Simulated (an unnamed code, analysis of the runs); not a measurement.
# linear Au chain: one bond drawn out, part 4 of 4

How fast does the current decay across a gap in a linear Au chain?

unnamed code; DFT PBEsol, plane waves, PAW; relaxation of a chain's period (the session's first sound run).

So far, conductance of the junction (G₀): step 4 (transmission, stretch of the bond -0.2 Å) 1.93; step 7 (stretch of the bond 1.2 Å) 0.558; step 8 (stretch of the bond 1.8 Å) 0.170; step 10 (stretch of the bond 2.5 Å) 0.0331; step 11 (stretch of the bond 3.3 Å) 0.00466.

## Step 12: Transmission, stretch of the bond 4.2 Å

Level of this step: DFT PBEsol, plane waves, PAW; transmission of a junction in a chain (unnamed code).

The bond is now opened by 4.2 Å, the other bonds kept.

The cell differs from the one that the last finished run ended in (c 33.655 → 34.555 Å).

The input, input.yaml:

```yaml
crystal:
  lattice:
    - [7.5, 0.0, 0.0]
    - [0.0, 7.5, 0.0]
    - [0.0, 0.0, 34.5552]
  atoms:
    - { symbol: Au, position: [0.5, 0.5, 0.0] }
    - { symbol: Au, position: [0.5, 0.5, 0.073204612] }
    - { symbol: Au, position: [0.5, 0.5, 0.146409224] }
    - { symbol: Au, position: [0.5, 0.5, 0.219613835] }
    - { symbol: Au, position: [0.5, 0.5, 0.292818447] }
    - { symbol: Au, position: [0.5, 0.5, 0.366023059] }
    - { symbol: Au, position: [0.5, 0.5, 0.560772329] }
    - { symbol: Au, position: [0.5, 0.5, 0.633976941] }
    - { symbol: Au, position: [0.5, 0.5, 0.707181553] }
    - { symbol: Au, position: [0.5, 0.5, 0.780386165] }
    - { symbol: Au, position: [0.5, 0.5, 0.853590776] }
    - { symbol: Au, position: [0.5, 0.5, 0.926795388] }
kpoints:
  mp_grid: { grid: [1, 1, 4] }
scf:
  occupations: { method: fermi_dirac, width: 0.05 }
hamiltonian:
  xc: pbesol
output:
  transmission:
    e_range: [-2, 2]
    de: 0.035
    kmesh: [1, 1]
    reduced_basis: true
    leads: [[11, 0]]
  dos: { projected: true, e_range: [-4, 3] }
  write_potential: true
  write_density: true
  volumetric_format: npy
```

Started as:

```sh
dft run input.yaml --threads 4 --pin off --max-ram 8192MiB --backend cpu --events-out ev --progress --plain --runs-dir out
```

Numbers of over 12 decimals in the logs are rounded to 6 here.

Log:

```text
[...]
Crystal: 12 atoms, lattice volume = 1943.730 Å³
Basis set: ecut = 420 eV, 38035 PW (Γ)
Bands: 137, of which v1, the nominal top of the filled ones, is band 114 counted from 1 (113 counted from 0)
Symmetry: 16 space group operations
[...]
k-points: 3 of 4
[...]
basis      : 497 plane waves across, 44 finite elements along
  points     : 1, standing for a mesh of 1 x 1
[...]
filled         : 31.8 meV over the level at which it is neutral
    channels       : 1.000000e0 a spin
[...]
junction   : crystal 0 to crystal 0, -0.57 to 31.46 Å
    transmission   : 4.789748e-4 a spin
[...]
conductance    : 6.7341e10 S/m² at 300 K (6.7295e10 on every other energy)
[...]
resistance     : 1.4845e1 Ω µm² beyond half of each lead's own
[key lines of the parts left out:]
SCF converged after 17 iterations
Free energy (F): -156060.910909 eV
Fermi energy:    -3.746377 eV
```

Wall time 47 s (4 threads of Intel Xeon Platinum 8375C at 2.90GHz (Ice Lake), shared host); peak memory 3.5 GiB.

Table of transmission, one spin by energy, zero at the Fermi level:

```
energy (eV)  transmission, one spin
     -2.000                  1.1e-5
     -1.895                  1.2e-5
     -1.790                  1.3e-5
     -1.685                  1.4e-5
     -1.615                  1.4e-5
     -1.510                  1.5e-5
     -1.405                  1.5e-5
     -1.300                  1.4e-5
     -1.195                  1.3e-5
     -1.090                  2.0e-5
     -0.985                  3.5e-5
     -0.915                  5.8e-5
     -0.810                  1.4e-4
     -0.705                  2.0e-4
     -0.600                  2.0e-4
     -0.495                  2.0e-4
     -0.390                  2.4e-4
     -0.285                  3.3e-4
     -0.215                  4.0e-4
     -0.110                  4.5e-4
     -0.005                  4.8e-4
      0.100                  5.1e-4
      0.205                  5.3e-4
      0.310                  5.5e-4
      0.415                  5.7e-4
      0.485                  5.9e-4
      0.590                  6.2e-4
      0.695                  6.5e-4
      0.800                  7.0e-4
      0.905                  7.6e-4
      1.010                  8.3e-4
      1.115                  9.1e-4
      1.185                  9.8e-4
      1.290                 0.00108
      1.395                 0.00121
      1.500                 0.00136
      1.605                 0.00152
      1.710                 0.00172
      1.815                 0.00195
      1.885                 0.00211
```

The conductance is 4.9e-4 G₀, with 1 channel a spin open in the lead. The conductance is 0.11 times that of the last run that gave one. The lead's Hamiltonian steps by 40.2 meV, which the program calls too much for a lead. The largest term of the program's error estimate is 28 %.

## Step 13: Side by side

Times are for 4 threads of Intel Xeon Platinum 8375C at 2.90GHz (Ice Lake), shared host. The runs compared:

```
no.  stretch of the bond (Å)  conductance at 300 K (G₀)  time  memory (GiB)
  1                     -0.2                      1.935  51 s           3.1
  2                      0.3                      1.616  42 s           3.1
  3                      0.7                      1.150  38 s           3.1
  4                      1.2                     0.5578  35 s           3.2
  5                      1.8                     0.1704  44 s           3.2
  6                      2.5                    0.03310  46 s           3.3
  7                      3.3                   0.004656  46 s           3.4
  8                      4.2                    4.89e-4  47 s           3.5
```

The runs together. Transmission against energy, zero at the Fermi level:

```
energy (eV)   -0.2    0.3    1.2     1.8      3.3      4.2
     -2.000   2.66   2.04  0.149  0.0220   1.8e-4   1.1e-5
     -1.790   2.70   2.17  0.172  0.0254   2.1e-4   1.3e-5
     -1.615   2.71   2.27  0.194  0.0286   2.3e-4   1.4e-5
     -1.405   4.15   2.56  0.212  0.0306   2.4e-4   1.5e-5
     -1.195   5.29   3.39  0.214  0.0284   2.1e-4   1.3e-5
     -1.125   5.42   3.88  0.274  0.0364   2.7e-4   1.7e-5
     -0.985   3.68   4.06  0.263  0.0384   4.5e-4   3.5e-5
     -0.810   3.64   3.05  0.369  0.0792  0.00151   1.4e-4
     -0.600   3.67   3.17  0.432  0.0994  0.00210   2.0e-4
     -0.390   3.71   3.25  0.516   0.119  0.00251   2.4e-4
     -0.215   3.85   3.50  0.712   0.185  0.00412   4.0e-4
     -0.040   2.96   2.88  0.903   0.222  0.00496   5.0e-4
     -0.005   2.99  0.966  0.461   0.156  0.00452   4.8e-4
      0.205  0.994  0.972  0.475   0.161  0.00485   5.3e-4
      0.415  0.995  0.973  0.472   0.160  0.00502   5.7e-4
      0.590  0.995  0.973  0.472   0.160  0.00526   6.2e-4
      0.800  0.995  0.973  0.477   0.165  0.00576   7.0e-4
      1.010  0.995  0.974  0.489   0.174  0.00652   8.3e-4
      1.185  0.995  0.975  0.503   0.184  0.00739   9.8e-4
      1.395  0.995  0.977  0.523   0.200  0.00874  0.00121
      1.605  0.996  0.978  0.546   0.219   0.0105  0.00152
      1.815  0.996  0.980  0.570   0.240   0.0127  0.00195
```

## Step 14: Fit

This step: exponential fit of the tunnelling conductance (analysis of the runs above).

A straight line through the logarithm tests for exponential decay.

Table of conductance of the junction by stretch of one bond:

```
stretch of one bond (Å)  conductance of the junction (G₀)
                  1.800                             0.170
                  2.500                            0.0331
                  3.300                           0.00466
                  4.200                            4.9e-4
```

Least-squares line through the logarithm of the conductance of the junction (ln values against stretch of one bond). The fit:

```
 slope  intercept  r.m.s. residual  points
-2.442      2.662          0.03189       4
```

By hand, from the two widest gaps: β = ln(0.00466 / 4.9e-4) / 0.9 Å = 2.50 per Å. With G ∝ exp(−2κd), κ = 1.252 Å⁻¹, and a flat barrier of ħ²κ²/2m = 3.81 eV·Å² × κ² = 5.97 eV would give it.

## Step 15: A varied input

This step: DFT PBEsol, plane waves, PAW; transmission of a junction in a chain; changed: output.transmission.e_range = [-0.02, 0.02], output.transmission.de = 0.01, scf.max_iter = 100 (unnamed code).

The input of the transmission run (1.2 Å) is made doubtful on purpose.

The input, input.yaml:

```yaml
crystal:
  lattice:
    - [7.5, 0.0, 0.0]
    - [0.0, 7.5, 0.0]
    - [0.0, 0.0, 31.5552]
  atoms:
    - { symbol: Au, position: [0.5, 0.5, 0.0] }
    - { symbol: Au, position: [0.5, 0.5, 0.080164284] }
    - { symbol: Au, position: [0.5, 0.5, 0.160328567] }
    - { symbol: Au, position: [0.5, 0.5, 0.240492851] }
    - { symbol: Au, position: [0.5, 0.5, 0.320657134] }
    - { symbol: Au, position: [0.5, 0.5, 0.400821418] }
    - { symbol: Au, position: [0.5, 0.5, 0.519014299] }
    - { symbol: Au, position: [0.5, 0.5, 0.599178582] }
    - { symbol: Au, position: [0.5, 0.5, 0.679342866] }
    - { symbol: Au, position: [0.5, 0.5, 0.759507149] }
    - { symbol: Au, position: [0.5, 0.5, 0.839671433] }
    - { symbol: Au, position: [0.5, 0.5, 0.919835716] }
kpoints:
  mp_grid: { grid: [1, 1, 4] }
scf:
  occupations: { method: fermi_dirac, width: 0.05 }
  max_iter: 100
hamiltonian:
  xc: pbesol
output:
  transmission:
    e_range: [-0.02, 0.02]
    de: 0.01
    kmesh: [1, 1]
    reduced_basis: true
    leads: [[11, 0]]
  dos: { projected: true, e_range: [-4, 3] }
  write_potential: true
  write_density: true
  volumetric_format: npy
```

Log:

```text
[...]
Crystal: 12 atoms, lattice volume = 1774.980 Å³
Basis set: ecut = 420 eV, 34665 PW (Γ)
Bands: 137, of which v1, the nominal top of the filled ones, is band 114 counted from 1 (113 counted from 0)
Symmetry: 16 space group operations
[...]
k-points: 3 of 4
[...]
SCF iter   1: F=—  HF=-156061.133084 eV  |F-HF|=—  |Δ(HF+E_count)|=         —  Δρ=2.75e-3  dr2=5.32e-1  ethr=1.77e-3  ⟨swp⟩=7.3  Hψ=1666  notcnv=0  defer=5
[...]
SCF iter  16: F=-156061.099613 eV  HF=-156061.099613 eV  |F-HF|=6.32e-8  |Δ(HF+E_count)|=   9.20e-9  Δρ=1.33e-6  dr2=8.95e-8  ethr=4.39e-11  ⟨swp⟩=11.7  Hψ=1301  notcnv=0
SCF 1 converged in 16 iterations: F = -156061.099613 eV  dr2 = 8.95e-8
[...]
transmission: 40 of 240 steps passed
transmission: 80 of 240 steps passed
[...]
transmission: 240 of 240 steps passed
[...]
SCF converged after 16 iterations
Free energy (F): -156061.099613 eV
[...]
Internal energy: -156060.884349 eV  (E = F + TS)
E sigma→0 (E₀):  -156060.991981 eV
Entropy (-TS):   -0.215263 eV (-17.939 meV/atom)
Fermi energy:    -3.572756 eV
[...]
--- Band table (eV) ---
  k-point 0: bands = [... 110 lower, -3.7715, -3.7383, -3.7144, -3.6090, -3.6090, -2.9486, -2.5378, -0.9607, ... 19 higher]
  k-point 1: bands = [... 110 lower, -3.7512, -3.7447, -3.6281, -3.6165, -3.6165, -3.1149, -2.3147, -1.2963, ... 19 higher]
  k-point 2: bands = [... 110 lower, -3.7310, -3.7310, -3.6260, -3.6260, -3.5272, -3.2635, -2.0645, -1.5947, ... 19 higher]
--- Transmission ---
  basis      : 497 plane waves across, 40 finite elements along
  points     : 1, standing for a mesh of 1 x 1
[...]
channels       : 1.000000e0 a spin
    conductance    : none, the energies end too early or step too widely for 300 K: set another output.transmission.e_range or a lower de, or, where they end at an eighth of basis.ecutwfc, a higher one
  junction   : crystal 0 to crystal 0, -0.57 to 28.46 Å
    transmission   : 4.618508e-1 a spin
[...]
```

Wall time 21 s (4 threads); peak memory 3.2 GiB.

Residual by cycle:

cycle, log10 residual and a bar from the least value:
```
        1       -0.3 ##############################
        2       -0.8 ############################
        4       -1.7 ########################
        5       -2.3 #####################
        6       -2.8 ###################
        8       -3.6 ###############
        9       -3.8 ##############
       11       -4.6 ###########
       12       -5.2 ########
       13       -5.8 ######
       15       -6.8 #
       16       -7.0
```

The run finished. A setting was moved off its sound value on purpose, so it serves as a test and not as the result.

The fault put into the input: a range too narrow for a conductance (output.transmission.e_range = [-0.02, 0.02] and output.transmission.de = 0.01).

## Step 16: Outcome

| Item | Value |
| --- | --- |
| conductance, bond stretched by -0.2 Å | 1.93 G₀ |
| conductance, bond stretched by 0.3 Å | 1.62 G₀ |
| conductance, bond stretched by 0.7 Å | 1.15 G₀ |
| conductance, bond stretched by 1.2 Å | 0.558 G₀ |
| conductance, bond stretched by 1.8 Å | 0.170 G₀ |
| conductance, bond stretched by 2.5 Å | 0.0331 G₀ |
| conductance, bond stretched by 3.3 Å | 0.00466 G₀ |
| conductance, bond stretched by 4.2 Å | 4.9e-4 G₀ |
| mean slope of −ln G over the 4 widest gaps | 2.44 per Å, one decade in 0.94 Å |

**Reading.** The conductance falls from 1.93 G₀ to 4.9e-4 G₀ as the bond goes from -0.2 to 4.2 Å of stretch. If the last points tunnel through a flat barrier, the slope of 2.44 per Å, fitted over the 4 widest gaps, answers to an apparent barrier of 5.7 eV; this is no work function, since the chain's confinement and orbital character enter. The other bonds were kept at the relaxed length, so the jump to contact of a real chain is absent. Transport is coherent and elastic here: the atoms are frozen, so scattering by vibrations plays no part. In 6 junction runs the lead taken from the cell conducts 1.55 G₀ to 1.58 G₀ against 1.85 G₀ for the perfect chain's own run, a sign of another magnetic state or a shifted level there. Spin-orbit coupling is left out, which matters for the bands of heavy atoms. In 6 runs the program finds the step of the lead's Hamiltonian too large, so longer leads may change the transmission. One term of the program's error estimate for a conductance, of a junction or of the perfect wire, reaches 46 % in this session. Conductances of a perfect chain off the multiples of half a G0 come from band edges within the thermal window; the square box also splits pairs of bands that an isolated chain keeps degenerate, which moves such edges. The lead's cell of one atom keeps the chain straight and evenly spaced; a zigzag or dimerised form may lie lower.

[Logs are printed without paths, hosts, clocks, repeated set-up lines and the standing remarks that a program may print on its own settings, such as how far it seeks lower states.]

[Hosts, paths, dates, database ids (printed as entryN), source tags and the programs' standing remarks are cut or masked in the printed files.]
